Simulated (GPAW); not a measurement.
# Magnetic state of 1 ML Co on Nb(110), 3 substrate layers from several starts, part 2 of 2

A self-consistent run ends on one state, which hangs on the start. Several orders of 1 ML Co on Nb(110), 3 substrate layers are started in GPAW and their energies compared.

GPAW 26.7.0; PBE; plane waves with GPAW's PAW setups, scalar-relativistic.

So far, largest spin moment in the augmentation sphere (μB): step 2 (order 1, typed as ferro +) 1.70; step 3 (run 2 (antiferro q=(0,1/2,0) +-)) 1.62.

### Step 4. Run 3 (antiferro q=(1/2,1/2,0) +-)

Another pattern of signs weighs the neighbour shells otherwise.

This order needs a doubled cell of 8 atoms. Its mesh is chosen so that both cells sample the same points.

The input, order3.py:

```python
import json
import numpy as np
from ase import Atoms
from ase.parallel import paropen, parprint
from gpaw import GPAW

atoms = Atoms(['Nb', 'Nb', 'Nb', 'Nb', 'Nb', 'Nb', 'Co', 'Co'],
    cell=[[3.3279, -4.706362, 0.0],
         [3.3279, 0.0, 0.0],
         [0.0, 0.0, 20.821279]],
    scaled_positions=[[0.0, 0.0, 0.336195],
         [0.5, 0.0, 0.336195],
         [0.0, 0.5, 0.449213],
         [0.5, 0.5, 0.449213],
         [0.0, 0.0, 0.562231],
         [0.5, 0.0, 0.562231],
         [0.0, 0.5, 0.663805],
         [0.5, 0.5, 0.663805]],
    pbc=True,
    magmoms=[0.0, 0.0, 0.0, 0.0, 0.0, 0.0, 2.0, -2.0])
atoms.calc = GPAW(mode={'name': 'pw', 'ecut': 500},
    xc='PBE',
    kpts={'size': (6, 12, 1), 'gamma': True},
    occupations={'name': 'fermi-dirac', 'width': 0.05},
    convergence={'density': 1e-05, 'energy': 1e-05},
    maxiter=250,
    symmetry={'tolerance': 1e-4},
    txt='order3.txt')
e = atoms.get_potential_energy(force_consistent=True)
res = {'free_energy': e, 'energy_sigma0': atoms.get_potential_energy(), 'fermi_energy': atoms.calc.get_fermi_level()}
res['moments'] = atoms.get_magnetic_moments().tolist()
res['total'] = atoms.get_magnetic_moment()
parprint('site moments (muB):', np.round(res['moments'], 3))
parprint(f"total moment: {res['total']:.3f} muB")
parprint(f'free energy: {e:.6f} eV')
atoms.calc.write('order3.gpw')
with paropen('results.json', 'w') as f:
    json.dump(res, f)
```

Run with:

```
> OMP_NUM_THREADS=1 mpirun -n 4 gpaw python order3.py > order3.log
```

Numbers of over 12 decimals in the logs are rounded to 6 here.

The log of the run:

```text
site moments (muB): [ 0.02  -0.02  -0.011  0.011 -0.137  0.137  1.552 -1.552]
total moment: 0.000 muB
free energy: -73.373661 eV

--- order3.txt ---
Input parameters:
  mode=PW(ecut=500),
  convergence={'density': 1e-05, 'energy': 1e-05},
  kpts=MonkhorstPack(size=(6, 12, 1), gamma=True),
  maxiter=250,
  occupations=Occupations(name='fermi-dirac', width=0.05),
  symmetry=Symmetry(tolerance=0.0001),
  xc=XC(name='PBE')
[...]
|         42 |         1.510 |     1.000 |         1.510 |     1.000 |
[...]
|         52 |         3.166 |     0.000 |         3.166 |     0.000 |
|         53 |         3.542 |     0.000 |         3.542 |     0.000 |
|         54 |         3.878 |     0.000 |         3.878 |     0.000 |
|        ... |               |           |               |           |
|         61 |         5.170 |     0.000 |         5.169 |     0.000 |

No gap
No difference between direct/indirect transitions

[key lines of the parts left out:]
Free energy:     -73.373661
Converged in 37 steps
dipole moment: (-94.169836, 64.273077, 0.071935)  # |e|*Ang
Fermi level: 2.093
```

Elapsed: 11 min, on 4 MPI ranks of Intel Xeon 6975P-C (Granite Rapids), shared host; peak memory 2 GiB; 44 min of CPU time.

Spin moment in the augmentation sphere by atom:

```
atom  spin moment in the augmentation sphere (μB)
 Nb1                                         0.02
 Nb2                                        -0.02
 Nb3                                        -0.01
 Nb4                                         0.01
 Nb5                                        -0.14
 Nb6                                         0.14
 Co7                                         1.55
 Co8                                        -1.55
```

This step gave:

| Quantity | Value |
| --- | --- |
| magnetization | 0 μB |
| final state | antiferromagnetic |

It lies 126 meV a seeded atom over the first start, and its largest moment is 1.55 μB against 1.70 μB.

### Step 5. Order 4, typed as no spin polarisation

A run without seeds gives the energy of the state without moments.

The input, nospin.py:

```python
import json
import numpy as np
from ase import Atoms
from ase.parallel import paropen, parprint
from gpaw import GPAW

atoms = Atoms(['Nb', 'Nb', 'Nb', 'Co'],
    cell=[[1.66395, -2.353181, 0.0],
         [1.66395, 2.353181, 0.0],
         [0.0, 0.0, 20.821279]],
    scaled_positions=[[0.0, 0.0, 0.336195],
         [0.5, 0.5, 0.449213],
         [0.0, 0.0, 0.562231],
         [0.5, 0.5, 0.663805]],
    pbc=True)
atoms.calc = GPAW(mode={'name': 'pw', 'ecut': 500},
    xc='PBE',
    kpts={'size': (12, 12, 1), 'gamma': True},
    occupations={'name': 'fermi-dirac', 'width': 0.05},
    convergence={'density': 1e-05, 'energy': 1e-05},
    maxiter=250,
    symmetry={'tolerance': 1e-4},
    txt='nospin.txt')
e = atoms.get_potential_energy(force_consistent=True)
res = {'free_energy': e, 'energy_sigma0': atoms.get_potential_energy(), 'fermi_energy': atoms.calc.get_fermi_level()}
parprint(f'free energy: {e:.6f} eV')
atoms.calc.write('nospin.gpw')
with paropen('results.json', 'w') as f:
    json.dump(res, f)
```

Run with:

```
> OMP_NUM_THREADS=1 mpirun -n 4 gpaw python nospin.py > nospin.log
```

The log of the run:

```text
free energy: -36.535455 eV

--- nospin.txt ---
Input parameters:
  mode=PW(ecut=500),
  convergence={'density': 1e-05, 'energy': 1e-05},
  kpts=MonkhorstPack(size=(12, 12, 1), gamma=True),
  maxiter=250,
  occupations=Occupations(name='fermi-dirac', width=0.05),
  symmetry=Symmetry(tolerance=0.0001),
  xc=XC(name='PBE')

Diagonalizing LCAO Hamiltonian
Converting LCAO to pw mode

           Co

       Nb

           Nb

[...]
|          0 |       -52.735 |     2.000 |
|        ... |               |           |
|         17 |         0.734 |     2.000 |
|         18 |         1.239 |     2.000 |
|         19 |         1.247 |     2.000 |
|         20 |         1.358 |     2.000 |
[...]
|         29 |         4.501 |     0.000 |
|         30 |         4.662 |     0.000 |
|         31 |         4.708 |     0.000 |
|         32 |         5.095 |     0.000 |

No gap
No difference between direct/indirect transitions

[key lines of the parts left out:]
Free energy:     -36.535455
Converged in 21 steps
dipole moment: (-24.363751, -0.000000, 0.021400)  # |e|*Ang
Fermi level: 2.004
```

The job ended after 47 s (4 MPI ranks; peak memory 0.93 GiB; 3.1 min of CPU time).

Read from the output:

| Item | Value |
| --- | --- |
| final state | non-magnetic (no spin polarisation) |

It lies 278 meV a seeded atom over the first start.

### Step 6. Ranking

These are free energies at a smearing of 0.05 eV, so its entropy term is in the differences. They are divided by the number of seeded atoms, so that cells of unlike size compare. Wavevectors q in the names are fractions of the reciprocal vectors of the first run's cell.

Orders:

```
                     start        final state  typed order kept  energy over the lowest (meV a seeded atom)  largest site moment (μB)  net moment (μB a primitive cell)  mesh matched  CPU time (s)
                   ferro +      ferromagnetic               yes                                           0                       1.7                             1.596           yes         345.4
  antiferro q=(0,1/2,0) +-  antiferromagnetic               yes                                       82.24                      1.62                                 0           yes          1893
antiferro q=(1/2,1/2,0) +-  antiferromagnetic               yes                                       126.3                     1.552                                 0           yes          2612
      no spin polarisation       non-magnetic                 -                                       277.7                         0                                 0           yes         187.3
```

### Step 7. Outcome

```yaml
lowest_state_found: ferromagnetic (typed ferro +)
largest_site_moment: 1.70 μB
next_state: antiferromagnetic, 82.2 meV a seeded atom higher
energy_gained_by_spin_polarisation: 278 meV a seeded atom
```

The lowest state found is ferromagnetic, reached from the start ferro +, with moments up to 1.70 μB. The next state costs 82 meV a seeded atom. This is the lowest of 4 finished starts, no proof of the ground state.

[Logs and program files are shortened in this print: banners, set-up blocks, solver, clock and traceback lines can be left out without a mark of their own.]

[Logs are printed without paths, hosts, clocks, repeated set-up lines and the standing remarks that a program may print on its own settings, such as how far it seeks lower states.]

[Hosts, paths, dates, database ids (printed as entryN), source tags and the programs' standing remarks are cut or masked in the printed files.]

[Where a cell is said to come from a database of computed structures, the database is the Materials Project.]
